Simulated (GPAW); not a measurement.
# Calculated records

**Hf2CS2 MXene monolayer: simulated STM images**

The cell holds 5 atoms: 2 S, 2 Hf and 1 C. Cell: a = 3.442 Å, b = 3.442 Å, c = 21.760 Å, α = 90.0°, β = 90.0°, γ = 120.0°. Vacuum lies along c.

```xyz
5
Lattice="3.4417 0.0000 0.0000 -1.7208 2.9806 0.0000 0.0000 0.0000 21.7596" Properties=species:S:1:pos:R:3
S     0.0000    1.9871    8.0000
Hf    1.7208    0.9935    9.5548
C     0.0000    0.0000   10.8798
Hf    0.0000    1.9871   12.2048
S     1.7208    0.9935   13.7596
```

```yaml
method: GPAW, PAW setups; slab in vacuum (and 1 further level or step)
program: GPAW 26.7.0
settings_of_one_run: mode pw, cutoff 500 eV, PBE, k mesh (12, 12), fermi-dirac smearing, smearing width 0.05 eV, nbands 160, dipole on, probe 5.8 Å, height 4 Å, vac 8 Å, STM (-1, 1) V
cost: 2 runs, 14 min in all on 1 thread of Intel Xeon Platinum 8488C (Sapphire Rapids), shared host (the runs of this entry)
notes: The layer’s cell and atoms come from the relaxation; spin-orbit coupling and temperature are left out.
work_function_upper_and_lower_face: 6.213 and 6.208 eV
dipole_along_the_normal: -4.9e-4 e Å, near the numerical noise
corrugation_at_minus_1_v: 0.164 Å
corrugation_at_1_v: 0.316 Å
```

The corrugation at constant current is largest at 1 V, where the tip height varies by 0.32 Å over the cell. Negative sample bias images filled states, positive bias empty ones. The images are of Tersoff-Hamann type: an s-wave tip, no tip-sample forces, heights closer than in a microscope.

[Logs are printed without paths, hosts, clocks, repeated set-up lines and the standing remarks that a program may print on its own settings, such as how far it seeks lower states.]

[Hosts, paths, dates, database ids (printed as entryN), source tags and the programs' standing remarks are cut or masked in the printed files.]
